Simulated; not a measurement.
# KBr (001) on W(100): work function and capacitance, part 2 of 5

Wanted: Δφ, ε and EOT of KBr (001) on W(100).

Plane-wave DFT, PBE, built-in PAW.

So far, work function, upper face (eV): step 2 (the bare metal) 4.06.

## (3) Film on the metal, relaxed, 12 atoms, units 1

System of this step: 1 unit of KBr (001) on W(100). The cell holds 12 atoms: 10 W, 1 K and 1 Br. Its edges and angles: a = 4.667 Å, b = 4.667 Å, c = 27.066 Å, α = 90.0°, β = 90.0°, γ = 90.0°. Regions: metal, 10 atoms (10 W); film, 2 atoms (1 K and 1 Br). Vacuum lies along c.

The structure is relaxed first, because levels and dipoles at a surface follow the positions of the outer atoms.

File input.yaml:

```yaml
crystal:
  lattice:
    - [4.66690476, 0.0, 0.0]
    - [0.0, 4.66690476, 0.0]
    - [0.0, 0.0, 27.0655772262]
  atoms:
    - { symbol: W, position: [0.0, 0.0, 0.3325256995] }
    - { symbol: W, position: [0.5, 0.5, 0.3325256995] }
    - { symbol: W, position: [0.0, 0.5, 0.388912611] }
    - { symbol: W, position: [0.5, 0.0, 0.388912611] }
    - { symbol: W, position: [0.0, 0.0, 0.4452995224] }
    - { symbol: W, position: [0.5, 0.5, 0.4452995224] }
    - { symbol: W, position: [0.0, 0.5, 0.5016864339] }
    - { symbol: W, position: [0.5, 0.0, 0.5016864339] }
    - { symbol: W, position: [0.0, 0.0, 0.5580733453] }
    - { symbol: W, position: [0.5, 0.5, 0.5580733453] }
    - { symbol: K, position: [0.5, 0.5, 0.6674743005] }
    - { symbol: Br, position: [0.0, 0.0, 0.6674743005] }
kpoints:
  mp_grid: { grid: [8, 8, 1] }
hamiltonian:
  xc: pbe
scf:
  occupations: { method: fermi_dirac, width: 0.1 }
  convergence: { dr2_threshold: 1.0e-09 }
efield:
  axis: 3
  dipole_correction: true
  ramp_position: 0.97
  ramp_width: 0.06
relax:
  f_tol: 0.01
  max_steps: 90
  constraints: [{ sites: [0, 1, 2, 3] }]
output:
  write_potential: true
  write_density: true
  volumetric_format: npy
```

On the command line:

```
$ dft run input.yaml --threads 4 --pin off --max-ram 12288MiB --backend cpu --events-out ev --progress --plain --runs-dir out
```

Numbers of over 12 decimals in the logs are rounded to 6 here.

What it wrote:

```text
[...]
Crystal: 12 atoms, lattice volume = 589.488 Å³
Basis set: ecut = 420 eV, 11507 PW (Γ), exchange–correlation on 64×64×384 points (8 copies of the dense FFT grid, shifted against one another)
Bands: 94, of which v1, the nominal top of the filled ones, is band 78 counted from 1 (77 counted from 0)
Symmetry: 8 space group operations
[...]
k-points: 15 of 64
[...]
SCF iter   1: F=—  HF=-108160.855784 eV  |F-HF|=—  |Δ(HF+E_count)|=         —  Δρ=6.99e-3  dr2=2.48e0  ethr=1.77e-3  p=0.223 e·Å  D=6.85e-2 V/Å  ΔV_dip=-1.85 eV  dr2_dipole=4.52e-5  V_vac-E_F(+/−)=2.53/4.38 eV  ⟨swp⟩=8.9  Hψ=6443  notcnv=0
[...]
SCF iter  12: F=-108160.676263 eV  HF=-108160.676263 eV  |F-HF|=1.46e-11  |Δ(HF+E_count)|=   1.91e-9  Δρ=1.31e-7  dr2=2.81e-10  ethr=1.00e-12  p=0.215 e·Å  D=6.60e-2 V/Å  ΔV_dip=-1.79 eV  dr2_dipole=1.01e-11  V_vac-E_F(+/−)=2.33/4.11 eV  ⟨swp⟩=9.7  Hψ=9064  notcnv=0
SCF 1 converged in 12 iterations: F = -108160.676263 eV  dr2 = 2.81e-10
[...]
relax step   1: F+E_penalty+E_count = -108160.67626331 eV  Δ(F+E_penalty+E_count) = +0.000e0 eV  max|allowed force component| = 3.290e0 eV/Å  Δτ_max = 0.0000 Å  (12 SCF iters, accepted)
[...]
SCF iter  11: F=-108161.237413 eV  HF=-108161.237413 eV  |F-HF|=1.16e-10  |Δ(HF+E_count)|=   2.02e-9  Δρ=1.10e-7  dr2=1.09e-10  ethr=1.00e-12  p=0.216 e·Å  D=6.63e-2 V/Å  ΔV_dip=-1.80 eV  dr2_dipole=1.82e-12  V_vac-E_F(+/−)=2.31/4.10 eV  ⟨swp⟩=9.7  Hψ=8983  notcnv=0
SCF 2 converged in 11 iterations: F = -108161.237413 eV  dr2 = 1.09e-10
[...]
relax step   2: F+E_penalty+E_count = -108161.23741338 eV  Δ(F+E_penalty+E_count) = -5.612e-1 eV  max|allowed force component| = 6.325e-1 eV/Å  Δτ_max = 0.1949 Å  (11 SCF iters, accepted)
[...]
SCF iter  10: F=-108161.295177 eV  HF=-108161.295177 eV  |F-HF|=7.28e-10  |Δ(HF+E_count)|=   4.61e-9  Δρ=2.37e-7  dr2=6.90e-10  ethr=1.00e-12  p=0.256 e·Å  D=7.86e-2 V/Å  ΔV_dip=-2.13 eV  dr2_dipole=3.57e-12  V_vac-E_F(+/−)=1.98/4.10 eV  ⟨swp⟩=8.5  Hψ=10238  notcnv=0
SCF 3 converged in 10 iterations: F = -108161.295177 eV  dr2 = 6.90e-10
relax step   3: F+E_penalty+E_count = -108161.29517745 eV  Δ(F+E_penalty+E_count) = -5.776e-2 eV  max|allowed force component| = 2.283e-1 eV/Å  Δτ_max = 0.1095 Å  (10 SCF iters, accepted)
[...]
relax step   4: F+E_penalty+E_count = -108161.30766783 eV  Δ(F+E_penalty+E_count) = -1.249e-2 eV  max|allowed force component| = 2.714e-2 eV/Å  Δτ_max = 0.0726 Å  (10 SCF iters, accepted)
SCF iter   1: F=—  HF=-108161.307512 eV  |F-HF|=—  |Δ(HF+E_count)|=         —  Δρ=1.89e-4  dr2=7.08e-4  ethr=3.13e-5  p=0.268 e·Å  D=8.24e-2 V/Å  ΔV_dip=-2.23 eV  dr2_dipole=2.59e-4  V_vac-E_F(+/−)=1.87/4.10 eV  ⟨swp⟩=2.3  Hψ=2415  notcnv=0
[...]
SCF iter   8: F=-108161.307943 eV  HF=-108161.307943 eV  |F-HF|=0.00e0  |Δ(HF+E_count)|=  1.46e-11  Δρ=1.19e-7  dr2=2.84e-10  ethr=1.00e-12  p=0.272 e·Å  D=8.35e-2 V/Å  ΔV_dip=-2.26 eV  dr2_dipole=3.98e-12  V_vac-E_F(+/−)=1.84/4.11 eV  ⟨swp⟩=9.5  Hψ=8958  notcnv=0
SCF 5 converged in 8 iterations: F = -108161.307943 eV  dr2 = 2.84e-10
relax step   5: F+E_penalty+E_count = -108161.30794260 eV  Δ(F+E_penalty+E_count) = -2.748e-4 eV  max|allowed force component| = 7.867e-3 eV/Å  Δτ_max = 0.0162 Å  (8 SCF iters, accepted)
NSCF: frozen V_eff on 15 k-points
[...]
SCF converged after 8 iterations
Free energy (F): -108161.307943 eV
[...]
Internal energy: -108160.871734 eV  (E = F + TS)
E sigma→0 (E₀):  -108161.089838 eV
Entropy (-TS):   -0.436208 eV (-36.351 meV/atom)
Fermi energy:    4.824416 eV
Dipole field:    D = 0.083521 V/Å  (p = 0.272088 e·Å, saw-weighted, corrected)
Work function:   Φ+ = 1.8446 eV   Φ− = 4.1051 eV
[...]
--- Forces (eV/Å), atoms counted from 1 ---
  atom   1  W      0.00000000     0.00000000     1.83661474
  atom   2  W      0.00000000     0.00000000     1.95851763
  atom   3  W     -0.00000000     0.00000000    -1.89561032
  atom   4  W     -0.00000000     0.00000000    -1.89561032
  atom   5  W      0.00000000     0.00000000     0.00378085
  atom   6  W      0.00000000     0.00000000    -0.00786702
  atom   7  W     -0.00000000     0.00000000     0.00125367
  atom   8  W      0.00000000     0.00000000     0.00125367
  atom   9  W     -0.00000000     0.00000000     0.00111464
  atom  10  W     -0.00000000     0.00000000    -0.00343681
  atom  11  K     -0.00000000     0.00000000     0.00248188
  atom  12  Br    -0.00000000     0.00000000    -0.00250570
  max |Σ_I F_I| component: 1.31e-5 eV/Å
--- Band table (eV; the first three rows and the last of 15) ---
  k-point 0: bands = [... 74 lower, 4.3076, 4.5450, 4.6476, 4.7352, 4.7352, 5.3063, 5.7263, 5.9083, ... 12 higher]
  k-point 1: bands = [... 74 lower, 4.4077, 4.5827, 4.7106, 4.7316, 5.1284, 5.5217, 5.5564, 5.5919, ... 12 higher]
  k-point 2: bands = [... 74 lower, 4.4218, 4.5649, 4.6623, 4.8703, 5.0528, 5.1533, 5.1557, 5.3305, ... 12 higher]
  k-point 14: bands = [... 74 lower, 4.6846, 4.7016, 4.7562, 4.7562, 5.3109, 5.3109, 6.0590, 6.1501, ... 12 higher]
--- Relaxed structure (5 steps of the walk, 5 accepted, 0 SCFs on fresh bases) ---
  F+E_penalty+E_count = -108161.30794260 eV   max|allowed force component| = 7.867e-3 eV/Å
  atoms:
    - { symbol: W, position: [0.0, 0.0, 0.3325256995] }
    - { symbol: W, position: [0.5, 0.5, 0.3325256995] }
    - { symbol: W, position: [0.0, 0.5, 0.388913] }
    - { symbol: W, position: [0.5, 0.0, 0.388913] }
    - { symbol: W, position: [0, 0.0, 0.444421] }
    - { symbol: W, position: [0.5, 0.5, 0.444565] }
    - { symbol: W, position: [0, 0.5, 0.504487] }
    - { symbol: W, position: [0.5, 0.0, 0.504487] }
    - { symbol: W, position: [0, 0.0, 0.555105] }
    - { symbol: W, position: [0.5, 0.5, 0.550425] }
    - { symbol: K, position: [0.5, 0.5, 0.673021] }
    - { symbol: Br, position: [0, 0.0, 0.663155] }
```

Elapsed: 2.1 min, on 4 threads of Arm Neoverse V1, shared host; peak memory 1.6 GiB.

Relaxation path:

```csv
step,energy less that of the first step (eV),largest force component (eV/Å)
1,0.0000,3.2899
2,-0.5611,0.6325
3,-0.6189,0.2283
4,-0.6314,0.0271
5,-0.6317,0.0079
```

The run keeps the 8 symmetry operations that it works with, so distortions that break them were not tested.

The atoms that moved most (Å):

```csv
atom,dx,dy,dz,length
W10,0.000,0.000,-0.207,0.207
K11,0.000,0.000,0.150,0.150
Br12,0.000,0.000,-0.117,0.117
W9,0.000,0.000,-0.080,0.080
W7,0.000,0.000,0.076,0.076
W8,0.000,0.000,0.076,0.076
W5,0.000,0.000,-0.024,0.024
W6,0.000,0.000,-0.020,0.020
```

Numbers from this step:

| Property | Result |
| --- | --- |
| energy at zero smearing | -108161.0898 eV |
| work function, upper face | 1.845 eV |
| work function, lower face | 4.105 eV |
| dipole along the normal | 0.2721 e·Å |
| step between the vacuum levels | -2.261 eV |

Running mean over 1.526 and then 3.3 Å of the planar mean; the ramp of the sawtooth is left out. Electron's electrostatic potential energy less the Fermi level against z:

```csv
z (Å),electron's electrostatic potential energy less the Fermi level (eV)
4,4.10
5,4.06
6,3.67
7,1.32
8,-3.10
9,-7.69
10,-11.1
11,-11.7
12,-11.7
13,-12.1
14,-11.5
15,-8.48
16,-5.16
17,-3.55
18,-2.90
19,-2.33
20,0.0677
21,1.62
22,1.82
23,1.84
```

The relaxation took 5 steps and lowered the energy by 0.63 eV; the largest force on the free atoms ends at 0.0079 eV/Å.

The work function is now 1.84 eV, -2.22 eV from the bare metal.

## (4) Single point, 12 atoms, units 1, field 0.1 V/Å

A sawtooth potential applies the field, turning back in the middle of the vacuum. With the dipole correction the typed value is the field outside the slab. The induced dipole is small, so the SCF threshold is tight.

File input.yaml:

```yaml
crystal:
  lattice:
    - [4.66690476, 0.0, 0.0]
    - [0.0, 4.66690476, 0.0]
    - [0.0, 0.0, 27.0655772262]
  atoms:
    - { symbol: W, position: [0.0, 0.0, 0.3325256995] }
    - { symbol: W, position: [0.5, 0.5, 0.3325256995] }
    - { symbol: W, position: [0.0, 0.5, 0.388912611] }
    - { symbol: W, position: [0.5, 0.0, 0.388912611] }
    - { symbol: W, position: [0.0, 0.0, 0.4444207305] }
    - { symbol: W, position: [0.5, 0.5, 0.4445647996] }
    - { symbol: W, position: [0.0, 0.5, 0.5044874285] }
    - { symbol: W, position: [0.5, 0.0, 0.5044874285] }
    - { symbol: W, position: [0.0, 0.0, 0.5551049979] }
    - { symbol: W, position: [0.5, 0.5, 0.5504253158] }
    - { symbol: K, position: [0.5, 0.5, 0.6730212533] }
    - { symbol: Br, position: [0.0, 0.0, 0.6631548749] }
kpoints:
  mp_grid: { grid: [8, 8, 1] }
hamiltonian:
  xc: pbe
scf:
  occupations: { method: fermi_dirac, width: 0.1 }
  convergence: { dr2_threshold: 1.0e-10 }
efield:
  axis: 3
  dipole_correction: true
  ramp_position: 0.97
  ramp_width: 0.06
  amplitude: 0.1
output:
  write_potential: true
  write_density: true
  volumetric_format: npy
```

What it wrote:

```text
[...]
Crystal: 12 atoms, lattice volume = 589.488 Å³
Basis set: ecut = 420 eV, 11507 PW (Γ)
Bands: 94, of which v1, the nominal top of the filled ones, is band 78 counted from 1 (77 counted from 0)
Symmetry: 8 space group operations
[...]
k-points: 15 of 64
[...]
SCF iter   1: F=—  HF=-108168.218792 eV  |F-HF|=—  |Δ(HF+E_count)|=         —  Δρ=4.13e-2  dr2=7.34e1  ethr=3.10e-3  p=0.147 e·Å  D=4.51e-2 V/Å  ΔV_dip=-1.22 eV  dr2_dipole=4.31e0  V_vac-E_F(+/−)=7.22/5.96 eV  ⟨swp⟩=9.8  Hψ=7017  notcnv=0
[...]
SCF iter  14: F=-108161.342891 eV  HF=-108161.342891 eV  |F-HF|=1.89e-10  |Δ(HF+E_count)|=  2.04e-10  Δρ=7.29e-8  dr2=5.08e-11  ethr=1.00e-12  p=0.425 e·Å  D=1.30e-1 V/Å  ΔV_dip=-3.53 eV  dr2_dipole=8.35e-13  V_vac-E_F(+/−)=2.44/3.50 eV  ⟨swp⟩=15.2  Hψ=6996  notcnv=0
SCF 1 converged in 14 iterations: F = -108161.342891 eV  dr2 = 5.08e-11
[...]
SCF converged after 14 iterations
Free energy (F): -108161.342891 eV
[...]
Internal energy: -108160.906443 eV  (E = F + TS)
E sigma→0 (E₀):  -108161.124667 eV
Entropy (-TS):   -0.436447 eV (-36.371 meV/atom)
Fermi energy:    4.804990 eV
Dipole field:    D = 0.130449 V/Å  (p = 0.424967 e·Å, saw-weighted, corrected)
Work function:   not extracted (applied field tilts the vacuum); planar V_es + V_field profile in the machine report
[...]
--- Band table (eV; the first three rows and the last of 15) ---
  k-point 0: bands = [... 74 lower, 4.2885, 4.5215, 4.6367, 4.7162, 4.7162, 5.2873, 5.7926, 5.8894, ... 12 higher]
  k-point 1: bands = [... 74 lower, 4.3800, 4.5735, 4.6916, 4.7117, 5.1102, 5.5222, 5.5375, 5.5721, ... 12 higher]
  k-point 2: bands = [... 74 lower, 4.4030, 4.5454, 4.6432, 4.8506, 5.0328, 5.1342, 5.1375, 5.3109, ... 12 higher]
  k-point 14: bands = [... 74 lower, 4.6655, 4.6825, 4.7366, 4.7366, 5.2923, 5.2923, 6.0433, 6.1311, ... 12 higher]
```

It took 50 s on 4 threads; peak memory 1.7 GiB.

In the SCF lines HF is the Harris–Foulkes energy and dr2 the Hartree energy of the density residual, in eV; the loop may stop once dr2 is under the threshold and the program's other checks hold. Hψ counts applications of the Hamiltonian.

This step gave:

```
energy at zero smearing : -108161.1247 eV
dipole along the normal : 0.4250 e·Å
```

The dipole is 0.425 e·Å.

## (5) Atoms held, 12 atoms, units 1, field -0.1 V/Å

Changes to input.yaml since step 4:

```diff
@@ -30,3 +30,3 @@
   ramp_width: 0.06
-  amplitude: 0.1
+  amplitude: -0.1
 output:
```

What it wrote:

```text
[...]
Crystal: 12 atoms, lattice volume = 589.488 Å³
Basis set: ecut = 420 eV, 11507 PW (Γ)
Bands: 94, of which v1, the nominal top of the filled ones, is band 78 counted from 1 (77 counted from 0)
Symmetry: 8 space group operations
[...]
k-points: 15 of 64
[...]
SCF iter   1: F=—  HF=-108168.277803 eV  |F-HF|=—  |Δ(HF+E_count)|=         —  Δρ=4.14e-2  dr2=7.43e1  ethr=3.10e-3  p=-0.147 e·Å  D=-4.51e-2 V/Å  ΔV_dip=1.22 eV  dr2_dipole=4.16e0  V_vac-E_F(+/−)=5.97/7.25 eV  ⟨swp⟩=10.1  Hψ=6989  notcnv=0
[...]
SCF iter  17: F=-108161.288627 eV  HF=-108161.288627 eV  |F-HF|=2.04e-10  |Δ(HF+E_count)|=  7.28e-11  Δρ=2.07e-8  dr2=9.33e-12  ethr=1.00e-12  p=0.115 e·Å  D=3.54e-2 V/Å  ΔV_dip=-0.96 eV  dr2_dipole=7.78e-13  V_vac-E_F(+/−)=1.22/4.66 eV  ⟨swp⟩=15.5  Hψ=5081  notcnv=0
SCF 1 converged in 17 iterations: F = -108161.288627 eV  dr2 = 9.33e-12
[...]
SCF converged after 17 iterations
Free energy (F): -108161.288627 eV
[...]
Internal energy: -108160.852516 eV  (E = F + TS)
E sigma→0 (E₀):  -108161.070572 eV
Entropy (-TS):   -0.436110 eV (-36.343 meV/atom)
Fermi energy:    4.833323 eV
Dipole field:    D = 0.035362 V/Å  (p = 0.115201 e·Å, saw-weighted, corrected)
Work function:   not extracted (applied field tilts the vacuum); planar V_es + V_field profile in the machine report
[...]
--- Band table (eV; the first three rows and the last of 15) ---
  k-point 0: bands = [... 74 lower, 4.3161, 4.5461, 4.6581, 4.7435, 4.7435, 5.3146, 5.6110, 5.9165, ... 12 higher]
  k-point 1: bands = [... 74 lower, 4.4237, 4.5805, 4.7190, 4.7416, 5.1345, 5.4938, 5.5647, 5.6013, ... 12 higher]
  k-point 2: bands = [... 74 lower, 4.4300, 4.5737, 4.6707, 4.8795, 5.0618, 5.1617, 5.1635, 5.3396, ... 12 higher]
  k-point 14: bands = [... 74 lower, 4.6930, 4.7102, 4.7655, 4.7655, 5.3192, 5.3192, 6.0647, 6.1586, ... 12 higher]
```

The job ended after 58 s (4 threads; peak memory 1.8 GiB).

This step gave:

* energy at zero smearing: -108161.0706 eV
* dipole along the normal: 0.1152 e·Å

The dipole is 0.115 e·Å.

[end of part 2 of 5]

[Logs are printed without paths, hosts, clocks, repeated set-up lines and the standing remarks that a program may print on its own settings, such as how far it seeks lower states.]

[Hosts, paths, dates, database ids (printed as entryN), source tags and the programs' standing remarks are cut or masked in the printed files.]

[Maps of the electrostatic potential energy from the program leave out the sawtooth potential of an applied field or a dipole correction, so their vacuum need not be flat; planar profiles and work functions include it.]
